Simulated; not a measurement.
# A ladder of settings on Be(10-11)/SrZrO3(001) interface (148 atoms), part 2 of 3

Aim: see how far forces, energy and pressure of Be(10-11)/SrZrO3(001) interface (148 atoms) move when the settings change, and what each change costs. A setting counts as converged where the r.m.s. difference of forces stays under 1 % of the r.m.s. force.

Kohn-Sham DFT, PBE, PAW (set soft_2), plane waves.

The cell: 88 Be, 12 Sr, 12 Zr and 36 O. The host structure and its lattice constant were typed by rule, without a check against the phase diagram.

So far. Step 3 (Cutoff 300 eV): Forces differ from the reference by 18 meV/Å r.m.s., 3.4 % of their size, over a tolerance of 1 %; the energy by +119 meV/atom and the pressure by -0.061 GPa. The setting is coarser than the default on purpose. Step 4 (Functional revPBE): Forces differ from the reference by 24 meV/Å r.m.s., 4.5 % of their size; the pressure by +2.2 GPa.

## (5) Accuracy high

The program's preset is set to high. The cutoff stays at 420 eV, so this doesn't test the plane-wave basis.

This step: Kohn-Sham DFT, PBE, PAW (set soft_2), plane waves.

The input, input.yaml:

```yaml
crystal:
  lattice:
    - [12.9653, 0.0, 0.0]
    - [-2.59306, 7.77921, 0.0]
    - [0.0, 0.0, 17.90072]
  atoms:
    [... the 148 atom lines of step 2 ...]
kpoints:
  mp_grid: { grid: [2, 3, 1] }
hamiltonian:
  xc: pbe
scf:
  occupations: { method: fermi_dirac, width: 0.1 }
output:
  forces: true
  stress: true
  populations: intrinsic
  dos:
    method: { smearing: { sigma: 0.1 } }
    de: 0.1
    projected:
      site_lists:
        Be: [Be]
        O: [O]
        Sr: [Sr]
        Zr: [Zr]
        SrZrO3: [88, 89, 90, 91, 92, 93, 94, 95, 96, 97, 98, 99, 100, 101, 102, 103, 104, 105, 106, 107, 108, 109, 110, 111, 112, 113, 114, 115, 116, 117, 118, 119, 120, 121, 122, 123, 124, 125, 126, 127, 128, 129, 130, 131, 132, 133, 134, 135, 136, 137, 138, 139, 140, 141, 142, 143, 144, 145, 146, 147]
  eigenvalues: true
accuracy: high
```

Command:

```sh
dft run input.yaml --threads 4 --pin off --max-ram 8192MiB --backend cpu --events-out ev --progress --plain --runs-dir out
```

Numbers of over 12 decimals in the logs are rounded to 6 here.

What it wrote:

```text
[...]
Crystal: 148 atoms, lattice volume = 1805.463 Å³
Basis set: ecut = 420 eV, 35283 PW (Γ), exchange–correlation on 200×128×270 points (8 copies of the dense FFT grid, shifted against one another)
Bands: 476, of which v1, the nominal top of the filled ones, is band 328 counted from 1 (327 counted from 0)
Symmetry: 1 space group operations
[...]
k-points: 4 of 6 (time reversal used)
[...]
SCF iter   1: F=—  HF=-121386.156809 eV  |F-HF|=—  |Δ(HF+E_count)|=         —  Δρ=4.89e-3  dr2=6.76e0  ethr=1.77e-3  ⟨swp⟩=9.5  Hψ=12373  notcnv=0  defer=317
[...]
SCF iter  15: F=—  HF=-121385.694229 eV  |F-HF|=—  |Δ(HF+E_count)|=   3.29e-9  Δρ=2.71e-7  dr2=5.49e-9  ethr=4.81e-12  ⟨swp⟩=2.0  Hψ=2140  notcnv=0
SCF iter  16: F=-121385.694229 eV  HF=-121385.694229 eV  |F-HF|=1.31e-9  |Δ(HF+E_count)|=  3.20e-10  Δρ=1.15e-7  dr2=1.41e-9  ethr=1.00e-12  ⟨swp⟩=4.0  Hψ=5342  notcnv=0
SCF 1 converged in 16 iterations: F = -121385.694229 eV  dr2 = 1.41e-9
[...]
SCF converged after 16 iterations
Free energy (F): -121385.694229 eV
[...]
Internal energy: -121384.818600 eV  (E = F + TS)
E sigma→0 (E₀):  -121385.256414 eV
Entropy (-TS):   -0.875629 eV (-5.916 meV/atom)
Fermi energy:    7.582566 eV
[...]
Σ components = -121385.694229   (vs F -121385.694229, Δ=0.00e0)
--- Forces (eV/Å), atoms counted from 1 ---
  atom   1  Be    -0.33243328     0.12976573     0.50592073
  atom   2  Be    -0.05715777    -0.10166519    -0.40896394
  atom   3  Be     0.52010145     0.24838104    -0.23723077
  atom   4  Be     0.09019941     0.18487762    -0.34369571
[...]
atom 148  O      0.37689650    -0.03889260    -0.15497706
  max |Σ_I F_I| component: 4.94e-5 eV/Å
--- Stress (GPa, compression-positive) ---
        1.590203       0.324574       0.310496
        0.324574       0.922994      -0.979514
        0.310496      -0.979514      -3.044220
  P = ⅓ Tr σ = -0.1770 GPa (-1.770 kbar)
--- Band table (eV) ---
[...]
--- intrinsic populations: 148 sites ---
  site symbol       q [e]
     0     Be      1.8149
     1     Be      1.8392
     2     Be      1.8266
[...]
147      O      6.9569
  spilling = -0.000000 (of n_electrons = 656.000000)
```

The job ended after 4.5 min (4 threads of Intel Xeon Platinum 8488C (Sapphire Rapids), shared host; peak memory 5.6 GiB; 17 min of CPU time).

Forces differ from the reference by 0.011 meV/Å r.m.s., 0.0021 % of their size, well within a tolerance of 1 %.

## (6) Functional BLYP

BLYP pairs Becke exchange with LYP correlation, a common choice for molecules and liquids; it tends to underbind solids.

This step: Kohn-Sham DFT, BLYP, PAW (set soft_2), plane waves.

input.yaml: that of step 5 with these lines changed.

```diff
@@ -10,3 +10,3 @@
 hamiltonian:
-  xc: pbe
+  xc: blyp
 scf:
@@ -16,5 +16,5 @@
   stress: true
-  populations: intrinsic
+  populations: true
   dos:
-    method: { smearing: { sigma: 0.1 } }
+    method: { smearing: { sigma: 0.15 } }
     de: 0.1
@@ -28,2 +28 @@
   eigenvalues: true
-accuracy: high
```

What it wrote:

```text
[...]
Crystal: 148 atoms, lattice volume = 1805.463 Å³
Basis set: ecut = 420 eV, 35283 PW (Γ), exchange–correlation on 180×120×240 points (8 copies of the dense FFT grid, shifted against one another)
Bands: 476, of which v1, the nominal top of the filled ones, is band 328 counted from 1 (327 counted from 0)
Symmetry: 1 space group operations
[...]
k-points: 4 of 6 (time reversal used)
[...]
SCF iter   1: F=—  HF=-121782.120532 eV  |F-HF|=—  |Δ(HF+E_count)|=         —  Δρ=1.61e-2  dr2=1.21e1  ethr=1.77e-3  ⟨swp⟩=9.5  Hψ=12254  notcnv=0  defer=334
[...]
SCF iter  14: F=—  HF=-121780.843485 eV  |F-HF|=—  |Δ(HF+E_count)|=   5.44e-8  Δρ=1.14e-6  dr2=1.71e-7  ethr=8.14e-11  ⟨swp⟩=2.0  Hψ=2125  notcnv=0  defer=388
SCF iter  15: F=-121780.843485 eV  HF=-121780.843485 eV  |F-HF|=3.44e-8  |Δ(HF+E_count)|=   1.68e-8  Δρ=4.89e-7  dr2=3.74e-8  ethr=1.52e-11  ⟨swp⟩=18.0  Hψ=11446  notcnv=0
SCF 1 converged in 15 iterations: F = -121780.843485 eV  dr2 = 3.74e-8
[...]
SCF converged after 15 iterations
Free energy (F): -121780.843485 eV
[...]
Internal energy: -121779.990342 eV  (E = F + TS)
E sigma→0 (E₀):  -121780.416913 eV
Entropy (-TS):   -0.853143 eV (-5.764 meV/atom)
Fermi energy:    8.012546 eV
[...]
Σ components = -121780.843485   (vs F -121780.843485, Δ=0.00e0)
--- Forces (eV/Å), atoms counted from 1 ---
  atom   1  Be    -0.30952680     0.02087442     0.64326320
  atom   2  Be    -0.06089968    -0.09773205    -0.40405908
  atom   3  Be     0.43984607     0.26573486    -0.25614425
  atom   4  Be     0.10990231     0.11696416    -0.38033288
[...]
atom 148  O      0.41039032    -0.05169025    -0.10749166
  max |Σ_I F_I| component: 1.08e-3 eV/Å
--- Stress (GPa, compression-positive) ---
        3.152355       0.065490       0.166290
        0.065490       3.184357      -0.527618
        0.166290      -0.527618      -0.489483
  P = ⅓ Tr σ = 1.9491 GPa (19.491 kbar)
--- Band table (eV) ---
[...]
--- Löwdin populations: 148 sites ---
  site symbol       q [e]
     0     Be      1.1664
     1     Be      1.2755
     2     Be      1.3033
[...]
147      O      6.8171
  spilling = 0.100169 (of n_electrons = 656.000000)
```

Elapsed: 3.8 min, on 4 threads; peak memory 5.4 GiB.

Forces differ from the reference by 52 meV/Å r.m.s., 9.8 % of their size; the pressure by +2.1 GPa.

## (7) Γ point alone

Γ alone is the cheapest sampling; it is sound only if the cell is large enough.

This step: Kohn-Sham DFT, PBE, PAW (set soft_2), plane waves.

input.yaml: that of step 6 with these lines changed.

```diff
@@ -8,5 +8,5 @@
 kpoints:
-  mp_grid: { grid: [2, 3, 1] }
+  mp_grid: { grid: [1, 1, 1] }
 hamiltonian:
-  xc: blyp
+  xc: pbe
 scf:
```

What it wrote:

```text
[...]
Crystal: 148 atoms, lattice volume = 1805.463 Å³
Basis set: ecut = 420 eV, 35283 PW (Γ), exchange–correlation on 180×120×240 points (8 copies of the dense FFT grid, shifted against one another)
Bands: 476, of which v1, the nominal top of the filled ones, is band 328 counted from 1 (327 counted from 0)
Symmetry: 1 space group operations
[...]
k-points: 1
[...]
SCF iter   1: F=—  HF=-121385.446385 eV  |F-HF|=—  |Δ(HF+E_count)|=         —  Δρ=5.77e-3  dr2=5.04e0  ethr=1.77e-3  ⟨swp⟩=9.0  Hψ=3097  notcnv=0  defer=70
[...]
SCF iter  14: F=-121384.978318 eV  HF=-121384.978319 eV  |F-HF|=8.09e-8  |Δ(HF+E_count)|=   3.78e-8  Δρ=8.65e-7  dr2=9.60e-8  ethr=1.52e-11  ⟨swp⟩=17.0  Hψ=3162  notcnv=0
SCF 1 converged in 14 iterations: F = -121384.978318 eV  dr2 = 9.60e-8
[...]
SCF converged after 14 iterations
Free energy (F): -121384.978318 eV
[...]
Internal energy: -121384.247695 eV  (E = F + TS)
E sigma→0 (E₀):  -121384.613007 eV
Entropy (-TS):   -0.730623 eV (-4.937 meV/atom)
Fermi energy:    7.556477 eV
[...]
--- Forces (eV/Å), atoms counted from 1 ---
  atom   1  Be    -0.35327294     0.03807471     0.34883146
  atom   2  Be    -0.06528747    -0.09623641    -0.35684816
  atom   3  Be     0.53594658     0.20730448    -0.08514408
  atom   4  Be     0.07278783     0.20009804    -0.36815411
  atom   5  Be    -0.07669321    -0.28686476     0.21386170
  atom   6  Be    -0.19349954     0.19892993     0.07021180
  atom   7  Be     0.07766443    -0.17215161     0.18786370
  atom   8  Be     0.08679250     0.19585455    -1.13504972
  atom   9  Be     0.05723951    -0.29002469     0.51924212
  atom  10  Be    -0.47686488     0.19880329    -0.62599933
  atom  11  Be    -0.25979268     0.32526343    -0.08756887
  atom  12  Be     0.27050115     0.24007195    -0.52669118
  atom  13  Be    -0.14568476     0.11513939     0.29037624
  atom  14  Be     0.23550416     0.06424808    -0.09791972
[...]
atom 147  O      0.01029244     0.05713426     0.41905607
  atom 148  O      0.37279153    -0.01198652    -0.16506263
  max |Σ_I F_I| component: 1.64e-3 eV/Å
--- Stress (GPa, compression-positive) ---
        0.517249      -0.511467       0.197604
       -0.511467       2.112524      -0.494152
        0.197604      -0.494152      -3.144078
  P = ⅓ Tr σ = -0.1714 GPa (-1.714 kbar)
--- Band table (eV) ---
[...]
--- Löwdin populations: 148 sites ---
  site symbol       q [e]
     0     Be      1.1779
     1     Be      1.2602
     2     Be      1.3061
[...]
147      O      6.7992
  spilling = 0.100177 (of n_electrons = 656.000000)
```

It took 34 s on 4 threads; peak memory 2.8 GiB; 2.1 min of CPU time.

Forces differ from the reference by 66 meV/Å r.m.s., 13 % of their size, far over a tolerance of 1 %; the energy by +4.8 meV/atom. The setting is coarser than the default on purpose.

## (8) Cutoff 200 eV

The basis is cut, and this run measures the price in accuracy. It goes from 420 to 200 eV.

input.yaml: that of step 7 with these lines changed.

```diff
@@ -8,3 +8,3 @@
 kpoints:
-  mp_grid: { grid: [1, 1, 1] }
+  mp_grid: { grid: [2, 3, 1] }
 hamiltonian:
@@ -28 +28,3 @@
   eigenvalues: true
+basis:
+  ecutwfc: "200 eV"
```

What it wrote:

```text
[...]
Crystal: 148 atoms, lattice volume = 1805.463 Å³
Basis set: ecut = 200 eV, 11593 PW (Γ), exchange–correlation on 120×80×180 points (8 copies of the dense FFT grid, shifted against one another)
Bands: 476, of which v1, the nominal top of the filled ones, is band 328 counted from 1 (327 counted from 0)
Symmetry: 1 space group operations
[...]
k-points: 4 of 6 (time reversal used)
[...]
SCF iter   1: F=—  HF=-121161.990565 eV  |F-HF|=—  |Δ(HF+E_count)|=         —  Δρ=9.13e-2  dr2=7.76e1  ethr=1.77e-3  ⟨swp⟩=9.0  Hψ=11862  notcnv=0  defer=254
[...]
SCF iter  15: F=-121141.841939 eV  HF=-121141.841939 eV  |F-HF|=1.03e-8  |Δ(HF+E_count)|=   1.22e-8  Δρ=6.67e-7  dr2=1.62e-8  ethr=1.52e-11  ⟨swp⟩=16.2  Hψ=9516  notcnv=0
SCF 1 converged in 15 iterations: F = -121141.841939 eV  dr2 = 1.62e-8
[...]
SCF converged after 15 iterations
Free energy (F): -121141.841939 eV
[...]
Internal energy: -121140.965078 eV  (E = F + TS)
E sigma→0 (E₀):  -121141.403509 eV
Entropy (-TS):   -0.876861 eV (-5.925 meV/atom)
Fermi energy:    7.634902 eV
[...]
--- Forces (eV/Å), atoms counted from 1 ---
  atom   1  Be    -0.30219399     0.13843012     0.58529387
  atom   2  Be    -0.05328478    -0.10563226    -0.39729567
  atom   3  Be     0.50076302     0.22934475    -0.24742624
  atom   4  Be     0.08635967     0.17688873    -0.32800798
  atom   5  Be    -0.08022459    -0.24376606     0.14715432
  atom   6  Be    -0.18560567     0.18058808     0.21504468
  atom   7  Be     0.06854986    -0.20668319     0.26204797
  atom   8  Be     0.11607807     0.12481627    -1.20260763
  atom   9  Be     0.03871446    -0.22650537     0.59584799
  atom  10  Be    -0.43389836     0.24174044    -0.69826683
  atom  11  Be    -0.27504483     0.29341336    -0.27698541
  atom  12  Be     0.28452847     0.20030819    -0.44477724
  atom  13  Be    -0.18058805     0.16035614     0.20579658
  atom  14  Be     0.25049573     0.04705763     0.10128485
[...]
atom 147  O      0.22016572    -0.35060747     0.42180605
  atom 148  O      0.74605565    -0.02336042    -0.03132709
  max |Σ_I F_I| component: 2.68e-2 eV/Å
--- Stress (GPa, compression-positive) ---
        3.740126       0.435098       0.312529
        0.435098       2.717185      -1.000398
        0.312529      -1.000398      -1.053930
  P = ⅓ Tr σ = 1.8011 GPa (18.011 kbar)
--- Band table (eV) ---
[...]
--- Löwdin populations: 148 sites ---
  site symbol       q [e]
     0     Be      1.1669
     1     Be      1.2777
     2     Be      1.3055
[...]
147      O      6.8257
  spilling = 0.098871 (of n_electrons = 656.000000)
```

It took 2.1 min on 4 threads; peak memory 4.4 GiB.

Forces differ from the reference by 148 meV/Å r.m.s., 28 % of their size, far over a tolerance of 1 %; the energy by +1648 meV/atom and the pressure by +2.0 GPa. The setting is coarser than the default on purpose.

## (9) What each setting buys

Differences are against the plane-wave reference (Kohn-Sham DFT, PBE, PAW (set soft_2), plane waves), whose r.m.s. force component is 0.531 eV/Å. Energies are set beside the reference only for runs with its functional, potentials and electron count. The program adds a Pulay correction for the finite basis to its stress, so pressure follows the cutoff otherwise than in a code without one. Times are for 4 threads of Intel Xeon Platinum 8488C (Sapphire Rapids), shared host. The reference's time includes ELF and grids, which some other runs skip.

| run | Δ force, r.m.s. (meV/Å) | share of r.m.s. force (%) | Δ energy (meV/atom) | Δ pressure (GPa) | cycles | time | host memory (GiB) |
| --- | --- | --- | --- | --- | --- | --- | --- |
| reference | - | - | - | - | 14 | 4.3 min | 5.4 |
| cutoff 300 eV | 18.1 | 3.41 | 119 | -0.0607 | 14 | 2.4 min | 5.2 |
| functional revPBE | 23.9 | 4.51 | - | 2.17 | 14 | 4.1 min | 5.5 |
| accuracy high | 0.011 | 0.0021 | 0 | 0 | 16 | 4.5 min | 5.6 |
| functional BLYP | 52.1 | 9.83 | - | 2.13 | 15 | 3.8 min | 5.4 |
| Γ point alone | 66.5 | 12.5 | 4.84 | 0.0056 | 14 | 34 s | 2.8 |
| cutoff 200 eV | 148 | 28.0 | 1648 | 1.98 | 15 | 2.1 min | 4.4 |

(Continued in part 3 of 3.)

[Logs are printed without paths, hosts, clocks, repeated set-up lines and the standing remarks that a program may print on its own settings, such as how far it seeks lower states.]

[Hosts, paths, dates, database ids (printed as entryN), source tags and the programs' standing remarks are cut or masked in the printed files.]
